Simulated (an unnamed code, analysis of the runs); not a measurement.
# Scatterers in a linear Co chain, part 2 of 3

Wanted: T(E), conductance and thermopower of the chain with each of a few defects.

unnamed code; DFT RPBE, plane waves, PAW; relaxation of a chain's period (the session's first sound run).

So far, conductance of the junction (G₀): step 4 (transmission, 14 atoms) 2.44. Also conductance of the lead as this run defines it (G₀): step 3 (the perfect wire) 2.50.

**6. Relaxation of the scattering region, 15 atoms**

This step: DFT RPBE, plane waves, PAW; relaxation of a junction in a chain, ends held (unnamed code).

System of this step: linear Co chain, H set into the chain. The cell holds 15 atoms: 14 Co and 1 H. Cell: a = 7.500 Å, b = 7.500 Å, c = 32.304 Å, α = 90.0°, β = 90.0°, γ = 90.0°. Regions: held atoms, 7 atoms (7 Co); free atoms, 8 atoms (7 Co and 1 H). Vacuum lies along a and b. The structure's axis is c.

8 atoms at the defect are free to relax, while 7 stay where the perfect chain has them, so that the ends still repeat as a lead.

input.yaml reads:

```yaml
crystal:
  lattice:
    - [7.5, 0.0, 0.0]
    - [0.0, 7.5, 0.0]
    - [0.0, 0.0, 32.3043639821]
  atoms:
    - { symbol: Co, position: [0.5, 0.5, 0.0], spin: 2.1 }
    - { symbol: Co, position: [0.5, 0.5, 0.070014786], spin: 2.1 }
    - { symbol: Co, position: [0.5, 0.5, 0.140029573], spin: 2.1 }
    - { symbol: Co, position: [0.5, 0.5, 0.210044359], spin: 2.1 }
    - { symbol: Co, position: [0.5, 0.5, 0.280059145], spin: 2.1 }
    - { symbol: Co, position: [0.5, 0.5, 0.350073932], spin: 2.1 }
    - { symbol: Co, position: [0.5, 0.5, 0.420088718], spin: 2.1 }
    - { symbol: Co, position: [0.5, 0.5, 0.490103504], spin: 2.1 }
    - { symbol: Co, position: [0.5, 0.5, 0.579911282], spin: 2.1 }
    - { symbol: Co, position: [0.5, 0.5, 0.649926068], spin: 2.1 }
    - { symbol: Co, position: [0.5, 0.5, 0.719940855], spin: 2.1 }
    - { symbol: Co, position: [0.5, 0.5, 0.789955641], spin: 2.1 }
    - { symbol: Co, position: [0.5, 0.5, 0.859970427], spin: 2.1 }
    - { symbol: Co, position: [0.5, 0.5, 0.929985214], spin: 2.1 }
    - { symbol: H, position: [0.5, 0.5, 0.536273737] }
magnetization:
  spin_polarized: true
kpoints:
  mp_grid: { grid: [1, 1, 2] }
scf:
  occupations: { method: fermi_dirac, width: 0.05 }
hamiltonian:
  xc: rpbe
relax:
  constraints: [{ sites: [0, 1, 2, 3, 11, 12, 13] }]
  f_tol: 0.03
  max_steps: 40
```

Command:

```console
$ dft run input.yaml --threads 4 --pin off --max-ram 8192MiB --backend cpu --events-out ev --progress --plain --runs-dir out
```

Elapsed: 78 s, on 4 threads of INTEL XEON PLATINUM 8581C at 2.30GHz (Emerald Rapids), shared host; peak memory 4.6 GiB; 4.8 min of CPU time.

The steps of the relaxation:

| step | energy less that of the first step (eV) | largest force component (eV/Å) |
| --- | --- | --- |
| 1 | 0.0000 | 3.0745 |
| 2 | -0.2481 | 1.8766 |
| 3 | -0.4415 | 0.2751 |
| 4 | -0.4488 | 0.0477 |
| 5 | -0.4491 | 0.0395 |
| 6 | -0.4492 | 0.0022 |

Forces are held to the 8 operations that the run works with; a distortion that breaks them can't arise in this run.

The atoms that moved most (Å):

| atom | dx | dy | dz | length |
| --- | --- | --- | --- | --- |
| Co8 | 0.000 | 0.000 | -0.227 | 0.227 |
| Co9 | 0.000 | 0.000 | 0.171 | 0.171 |
| Co7 | 0.000 | 0.000 | -0.099 | 0.099 |
| Co6 | 0.000 | 0.000 | -0.095 | 0.095 |
| Co5 | 0.000 | 0.000 | -0.075 | 0.075 |
| H15 | 0.000 | 0.000 | -0.069 | 0.069 |
| Co11 | 0.000 | 0.000 | 0.050 | 0.050 |
| Co10 | 0.000 | 0.000 | 0.040 | 0.040 |

This step gave:

| Quantity | Value |
| --- | --- |
| energy at zero smearing | -71812.3696 eV |
| absolute moment | 32.18 μB |

Site moment by atom:

| atom | site moment (μB) |
| --- | --- |
| Co1 | 2.11 |
| Co2 | 2.11 |
| Co3 | 2.08 |
| Co4 | 2.09 |
| Co5 | 2.07 |
| Co6 | 2.04 |
| Co7 | 2.11 |
| Co8 | 1.77 |
| Co9 | 1.77 |
| Co10 | 2.11 |
| Co11 | 2.04 |
| Co12 | 2.08 |
| Co13 | 2.11 |
| Co14 | 2.08 |
| H15 | -0.01 |

The largest force component on a free atom ends at 0.002 eV/Å, under the limit of 0.03. H ends nearest to Co at 1.65 Å and Co at 1.65 Å.

**7. The open system, 15 atoms**

This step: DFT RPBE, plane waves, PAW; transmission of a junction in a chain (unnamed code).

The transmission is computed for this geometry in the same way.

input.yaml reads:

```yaml
crystal:
  lattice:
    - [7.5, 0.0, 0.0]
    - [0.0, 7.5, 0.0]
    - [0.0, 0.0, 32.3043639821]
  atoms:
    - { symbol: Co, position: [0.5, 0.5, 0.0], spin: 2.1 }
    - { symbol: Co, position: [0.5, 0.5, 0.070014786], spin: 2.1 }
    - { symbol: Co, position: [0.5, 0.5, 0.140029573], spin: 2.1 }
    - { symbol: Co, position: [0.5, 0.5, 0.210044359], spin: 2.1 }
    - { symbol: Co, position: [0.5, 0.5, 0.2777365416], spin: 2.07 }
    - { symbol: Co, position: [0.5, 0.5, 0.3471234381], spin: 2.04 }
    - { symbol: Co, position: [0.5, 0.5, 0.4170352493], spin: 2.11 }
    - { symbol: Co, position: [0.5, 0.5, 0.4830693268], spin: 1.77 }
    - { symbol: Co, position: [0.5, 0.5, 0.5852029684], spin: 1.77 }
    - { symbol: Co, position: [0.5, 0.5, 0.651157153], spin: 2.11 }
    - { symbol: Co, position: [0.5, 0.5, 0.7214755609], spin: 2.04 }
    - { symbol: Co, position: [0.5, 0.5, 0.789955641], spin: 2.1 }
    - { symbol: Co, position: [0.5, 0.5, 0.859970427], spin: 2.1 }
    - { symbol: Co, position: [0.5, 0.5, 0.929985214], spin: 2.1 }
    - { symbol: H, position: [0.5, 0.5, 0.5341332167] }
magnetization:
  spin_polarized: true
kpoints:
  mp_grid: { grid: [1, 1, 4] }
scf:
  occupations: { method: fermi_dirac, width: 0.05 }
hamiltonian:
  xc: rpbe
output:
  transmission:
    e_range: [-2, 2]
    de: 0.035
    kmesh: [1, 1]
    reduced_basis: true
    leads: [[13, 0]]
  dos: { projected: true, e_range: [-4, 3] }
  write_potential: true
  write_density: true
  volumetric_format: npy
```

Wall time 14 min (4 threads); peak memory 5.6 GiB; 52 min of CPU time.

This step gave:

| Property | Result |
| --- | --- |
| energy at zero smearing | -71812.3847 eV |
| total moment | 31.32 μB |
| absolute moment | 32.05 μB |
| transmission at the energy nearest the Fermi level, spin up | 0.5026 |
| transmission at the energy nearest the Fermi level, spin down | 0.7254 |
| step of the lead's Hamiltonian | 32.8 meV |
| conductance of the junction | 0.6185 G₀ |

Table of transmission by energy, zero at the Fermi level:

| energy (eV) | spin up | spin down |
| --- | --- | --- |
| -2.000 | 1.13 | 0.362 |
| -1.895 | 1.53 | 0.364 |
| -1.790 | 1.27 | 0.375 |
| -1.685 | 1.10 | 0.392 |
| -1.615 | 1.10 | 0.406 |
| -1.510 | 1.11 | 0.427 |
| -1.405 | 1.06 | 0.649 |
| -1.300 | 0.898 | 0.571 |
| -1.195 | 0.888 | 0.538 |
| -1.090 | 0.604 | 0.545 |
| -0.985 | 0.578 | 0.595 |
| -0.915 | 0.569 | 0.0582 |
| -0.810 | 0.557 | 0.517 |
| -0.705 | 0.543 | 0.603 |
| -0.600 | 0.529 | 0.552 |
| -0.495 | 0.516 | 0.565 |
| -0.390 | 0.507 | 0.590 |
| -0.285 | 0.501 | 0.614 |
| -0.215 | 0.499 | 0.633 |
| -0.110 | 0.499 | 0.673 |
| -0.005 | 0.503 | 0.725 |
| 0.100 | 0.508 | 0.828 |
| 0.205 | 0.513 | 1.02 |
| 0.310 | 0.518 | 1.31 |
| 0.415 | 0.522 | 1.57 |
| 0.450 | 0.523 | 1.58 |
| 0.485 | 0.524 | 1.54 |
| 0.590 | 0.524 | 1.25 |
| 0.695 | 0.521 | 1.06 |
| 0.800 | 0.516 | 1.02 |
| 0.905 | 0.509 | 1.04 |
| 1.010 | 0.501 | 0.983 |
| 1.115 | 0.491 | 0.508 |
| 1.185 | 0.484 | 0.441 |
| 1.290 | 0.473 | 0.407 |
| 1.395 | 0.461 | 0.390 |
| 1.500 | 0.450 | 0.379 |
| 1.605 | 0.438 | 0.369 |
| 1.710 | 0.426 | 0.359 |
| 1.815 | 0.415 | 0.348 |
| 1.885 | 0.407 | 0.341 |

Table of open channels of the lead by energy, zero at the Fermi level:

| energy (eV) | spin up | spin down |
| --- | --- | --- |
| -2.00 | 5 | 1 |
| -1.90 | 5 | 1 |
| -1.79 | 5 | 1 |
| -1.69 | 5 | 1 |
| -1.58 | 5 | 1 |
| -1.48 | 4 | 1 |
| -1.37 | 4 | 3 |
| -1.23 | 4 | 3 |
| -1.12 | 3 | 3 |
| -1.02 | 1 | 3 |
| -0.92 | 1 | 3 |
| -0.81 | 1 | 5 |
| -0.70 | 1 | 5 |
| -0.60 | 1 | 5 |
| -0.49 | 1 | 5 |
| -0.39 | 1 | 5 |
| -0.28 | 1 | 5 |
| -0.18 | 1 | 4 |
| -0.07 | 1 | 4 |
| -0.01 | 1 | 4 |
| 0.07 | 1 | 4 |
| 0.17 | 1 | 4 |
| 0.28 | 1 | 4 |
| 0.38 | 1 | 5 |
| 0.48 | 1 | 5 |
| 0.59 | 1 | 5 |
| 0.69 | 1 | 5 |
| 0.80 | 1 | 5 |
| 0.91 | 1 | 5 |
| 1.01 | 1 | 5 |
| 1.11 | 1 | 1 |
| 1.22 | 1 | 1 |
| 1.36 | 1 | 1 |
| 1.47 | 1 | 1 |
| 1.57 | 1 | 1 |
| 1.68 | 1 | 1 |
| 1.78 | 1 | 1 |
| 1.89 | 1 | 1 |
| 1.99 | 3 | 1 |

Projected DOS an atom over height of the atomic layer and energy from the Fermi level. Layers: Co Co Co Co Co Co Co Co H Co Co Co Co Co Co (hydrogen named only where alone); broadened by a Gaussian of 0.15 eV, since few k-points sample the long cell.

Values in states/eV, 22 rows by 15 columns, each cell a mean:
```
0.34 0.35 0.26 0.33 0.42 0.26 0.13 0.22 0.09 0.21 0.12 0.25 0.39 0.29 0.24
1.36 1.39 1.50 1.37 1.57 1.59 0.66 0.54 0.10 0.54 0.66 1.59 1.61 1.29 1.43
3.16 3.17 3.43 2.87 3.08 3.81 1.76 1.76 0.11 1.76 1.79 3.89 3.49 2.99 3.48
2.82 2.75 2.28 2.62 2.74 2.26 3.56 3.62 0.09 3.61 3.53 2.29 2.44 2.53 2.37
1.05 1.04 1.24 1.22 1.10 0.92 2.28 2.23 0.11 2.22 2.23 0.89 0.99 1.23 1.25
1.03 1.05 1.00 0.96 1.00 0.99 0.75 1.41 0.09 1.42 0.80 0.92 1.02 1.07 0.95
0.87 0.95 1.29 0.66 0.93 1.22 0.34 1.06 0.06 1.13 0.41 1.22 1.07 0.78 1.30
2.34 2.23 2.62 1.99 1.64 3.13 0.56 1.44 0.12 1.39 0.59 2.98 2.00 2.39 2.44
3.85 3.77 3.09 4.04 3.21 3.66 2.39 3.30 0.07 3.09 2.33 3.46 3.15 4.15 3.12
2.18 2.30 2.34 2.44 2.59 2.11 3.49 2.94 0.10 2.97 3.48 2.15 2.31 2.21 2.31
2.45 2.54 2.50 2.47 3.13 2.40 2.33 1.66 0.12 1.85 2.42 2.61 3.30 2.52 2.51
3.28 3.02 3.44 2.73 2.92 3.15 3.35 2.41 0.08 2.40 3.34 3.42 3.22 2.71 3.72
3.96 3.84 4.58 4.01 4.07 4.34 4.03 3.75 0.10 3.70 3.99 4.26 4.08 3.89 4.48
2.72 2.98 2.36 3.01 3.17 2.12 3.96 4.40 0.08 4.49 3.96 2.02 2.77 2.87 2.34
1.62 1.65 1.60 1.49 1.43 1.82 1.78 2.24 0.08 2.24 1.87 1.71 1.44 1.59 1.57
1.55 1.44 1.39 1.63 1.17 2.30 0.81 1.49 0.10 1.28 0.81 2.02 1.07 1.83 1.21
2.60 2.57 3.35 2.18 2.54 3.44 1.13 1.66 0.11 1.64 1.09 3.43 2.66 2.68 3.28
3.31 3.46 2.72 3.08 3.10 1.85 3.14 2.91 0.11 3.04 3.17 2.03 3.41 3.17 2.83
2.20 2.13 1.46 2.31 2.05 1.01 3.46 1.85 0.10 1.83 3.32 1.14 2.02 2.02 1.72
1.12 1.14 1.06 1.73 1.66 1.33 2.82 1.13 0.10 1.16 2.88 1.42 1.34 1.29 1.02
0.44 0.50 0.47 0.68 0.63 0.52 0.83 0.29 0.08 0.32 0.84 0.48 0.49 0.55 0.41
0.18 0.17 0.35 0.33 0.13 0.24 0.46 0.13 0.07 0.14 0.32 0.19 0.15 0.30 0.34
```
Columns: height of the atomic layer (Å) from 0 to 30.0 (not evenly spaced); rows upwards: energy from the Fermi level (eV) from -3.98 to 1.47.

The conductance is 0.619 G₀, with 1 spin-up and 4 spin-down channels open in the lead. The lead's Hamiltonian steps by 32.8 meV, which the program calls too much for a lead.

**8. Landauer integrals, 15 atoms**

This step: Landauer integrals over the computed T(E), interpolated linearly between its energies (analysis of the runs above).

This step gave:

- conductance at 300 K, interpolated from T(E): 0.6188 G₀
- thermopower at 300 K: -4.668 μV/K
- Lorenz number over L0: 1.012
- spin polarisation of the transmission: -18.37 %

T(E) held rigid; rough near sharp steps of T(E). Table of conductance at 300 K by shift of the leads' level:

| shift of the leads' level (eV) | conductance at 300 K (G₀) |
| --- | --- |
| -1.65 | 0.752 |
| -1.55 | 0.765 |
| -1.40 | 0.823 |
| -1.30 | 0.742 |
| -1.20 | 0.676 |
| -1.10 | 0.599 |
| -0.95 | 0.520 |
| -0.85 | 0.499 |
| -0.75 | 0.561 |
| -0.65 | 0.554 |
| -0.50 | 0.541 |
| -0.40 | 0.548 |
| -0.30 | 0.556 |
| -0.15 | 0.578 |
| -0.05 | 0.602 |
| 0.05 | 0.642 |
| 0.15 | 0.715 |
| 0.30 | 0.899 |
| 0.40 | 1.02 |
| 0.50 | 1.00 |
| 0.65 | 0.829 |
| 0.75 | 0.777 |
| 0.85 | 0.772 |
| 0.95 | 0.759 |
| 1.10 | 0.605 |
| 1.20 | 0.466 |
| 1.30 | 0.439 |
| 1.40 | 0.426 |
| 1.55 | 0.409 |
| 1.65 | 0.399 |

T(E) held rigid; rough near sharp steps of T(E). Table of thermopower at 300 K by shift of the leads' level:

| shift of the leads' level (eV) | thermopower at 300 K (μV/K) |
| --- | --- |
| -1.65 | 0.467 |
| -1.55 | -2.32 |
| -1.45 | -4.27 |
| -1.40 | 1.80 |
| -1.30 | 8.89 |
| -1.20 | 7.07 |
| -1.10 | 6.99 |
| -1.05 | 3.55 |
| -0.95 | 16.7 |
| -0.85 | -10.9 |
| -0.75 | -3.41 |
| -0.65 | 2.67 |
| -0.60 | 1.78 |
| -0.50 | -0.506 |
| -0.40 | -1.03 |
| -0.30 | -1.33 |
| -0.20 | -2.12 |
| -0.15 | -2.54 |
| -0.05 | -3.59 |
| 0.05 | -6.20 |
| 0.15 | -9.68 |
| 0.20 | -11.0 |
| 0.30 | -11.0 |
| 0.40 | -4.66 |
| 0.50 | 6.35 |
| 0.60 | 9.51 |
| 0.65 | 7.58 |
| 0.75 | 2.16 |
| 0.85 | 0.258 |
| 0.95 | 2.98 |
| 1.05 | 13.3 |
| 1.10 | 24.9 |
| 1.20 | 8.77 |
| 1.30 | 2.93 |
| 1.40 | 2.08 |
| 1.45 | 1.94 |
| 1.55 | 1.85 |
| 1.65 | 1.89 |

The two levels move by half the bias each and T(E) is held rigid. Table of current from the zero-bias T(E) by bias:

| bias (V) | current from the zero-bias T(E) (μA) |
| --- | --- |
| 0.000 | 0 |
| 0.100 | 4.80 |
| 0.200 | 9.65 |
| 0.300 | 14.6 |
| 0.400 | 19.7 |
| 0.500 | 25.0 |
| 0.600 | 30.5 |
| 0.700 | 36.2 |
| 0.800 | 42.2 |
| 0.900 | 48.3 |
| 1.000 | 54.4 |
| 1.100 | 60.2 |
| 1.200 | 65.9 |
| 1.300 | 71.3 |
| 1.400 | 76.6 |
| 1.500 | 81.8 |
| 1.600 | 87.0 |
| 1.700 | 92.0 |
| 1.800 | 96.8 |
| 1.900 | 102 |
| 2.000 | 107 |

The thermopower is -4.67 μV/K. The Lorenz ratio is 1.01, where the Wiedemann-Franz law gives 1. Moving the level by up to 0.1 eV either way gives -8.0 to -3.0 μV/K.

**9. Relaxation of the scattering region, 14 atoms**

This step: DFT RPBE, plane waves, PAW; relaxation of a junction in a chain, ends held (unnamed code).

System of this step: linear Co chain, two Co replaced by In, 2 periods apart. The cell holds 14 atoms: 12 Co and 2 In. Its edges and angles: a = 7.500 Å, b = 7.500 Å, c = 32.241 Å, α = 90.0°, β = 90.0°, γ = 90.0°. Regions: held atoms, 8 atoms (8 Co); free atoms, 6 atoms (4 Co and 2 In). Vacuum lies along a and b. The structure's axis is c.

6 atoms at the defect are free to relax, while 8 stay where the perfect chain has them, so that the ends still repeat as a lead.

input.yaml reads:

```yaml
crystal:
  lattice:
    - [7.5, 0.0, 0.0]
    - [0.0, 7.5, 0.0]
    - [0.0, 0.0, 32.2409639821]
  atoms:
    - { symbol: Co, position: [0.5, 0.5, 0.0], spin: 2.1 }
    - { symbol: Co, position: [0.5, 0.5, 0.070152466], spin: 2.1 }
    - { symbol: Co, position: [0.5, 0.5, 0.140304933], spin: 2.1 }
    - { symbol: Co, position: [0.5, 0.5, 0.210457399], spin: 2.1 }
    - { symbol: Co, position: [0.5, 0.5, 0.280609865], spin: 2.1 }
    - { symbol: Co, position: [0.5, 0.5, 0.350762332], spin: 2.1 }
    - { symbol: In, position: [0.5, 0.5, 0.425381166] }
    - { symbol: Co, position: [0.5, 0.5, 0.5], spin: 2.1 }
    - { symbol: In, position: [0.5, 0.5, 0.574618834] }
    - { symbol: Co, position: [0.5, 0.5, 0.649237668], spin: 2.1 }
    - { symbol: Co, position: [0.5, 0.5, 0.719390135], spin: 2.1 }
    - { symbol: Co, position: [0.5, 0.5, 0.789542601], spin: 2.1 }
    - { symbol: Co, position: [0.5, 0.5, 0.859695067], spin: 2.1 }
    - { symbol: Co, position: [0.5, 0.5, 0.929847534], spin: 2.1 }
magnetization:
  spin_polarized: true
kpoints:
  mp_grid: { grid: [1, 1, 2] }
scf:
  occupations: { method: fermi_dirac, width: 0.05 }
hamiltonian:
  xc: rpbe
relax:
  constraints: [{ sites: [0, 1, 2, 3, 10, 11, 12, 13] }]
  f_tol: 0.03
  max_steps: 40
```

Wall time 59 s (4 threads); peak memory 4.3 GiB.

Relaxation path:

| step | energy less that of the first step (eV) | largest force component (eV/Å) |
| --- | --- | --- |
| 1 | 0.0000 | 1.4816 |
| 2 | -0.2224 | 0.8469 |
| 3 | -0.2979 | 0.1001 |
| 4 | -0.2987 | 0.0110 |

The atoms that moved most (Å):

| atom | dx | dy | dz | length |
| --- | --- | --- | --- | --- |
| Co6 | 0.000 | 0.000 | -0.246 | 0.246 |
| Co10 | 0.000 | 0.000 | 0.148 | 0.148 |
| In7 | 0.000 | 0.000 | -0.141 | 0.141 |
| Co5 | 0.000 | 0.000 | -0.112 | 0.112 |
| Co8 | 0.000 | 0.000 | -0.052 | 0.052 |
| In9 | 0.000 | 0.000 | 0.036 | 0.036 |

Numbers from this step:

| Quantity | Value |
| --- | --- |
| energy at zero smearing | -72750.7104 eV |
| total moment | 25.46 μB |
| absolute moment | 26.82 μB |

Site moment by atom:

| atom | site moment (μB) |
| --- | --- |
| Co1 | 2.09 |
| Co2 | 2.10 |
| Co3 | 2.08 |
| Co4 | 2.02 |
| Co5 | 2.03 |
| Co6 | 1.81 |
| In7 | -0.03 |
| Co8 | 1.69 |
| In9 | -0.03 |
| Co10 | 1.83 |
| Co11 | 2.04 |
| Co12 | 2.06 |
| Co13 | 2.09 |
| Co14 | 2.09 |

The largest force component on a free atom ends at 0.011 eV/Å, under the limit of 0.03. The first In ends nearest to Co at 2.50 Å and Co at 2.51 Å.

[end of part 2 of 3]

[Logs are printed without paths, hosts, clocks, repeated set-up lines and the standing remarks that a program may print on its own settings, such as how far it seeks lower states.]

[Hosts, paths, dates, database ids (printed as entryN), source tags and the programs' standing remarks are cut or masked in the printed files.]
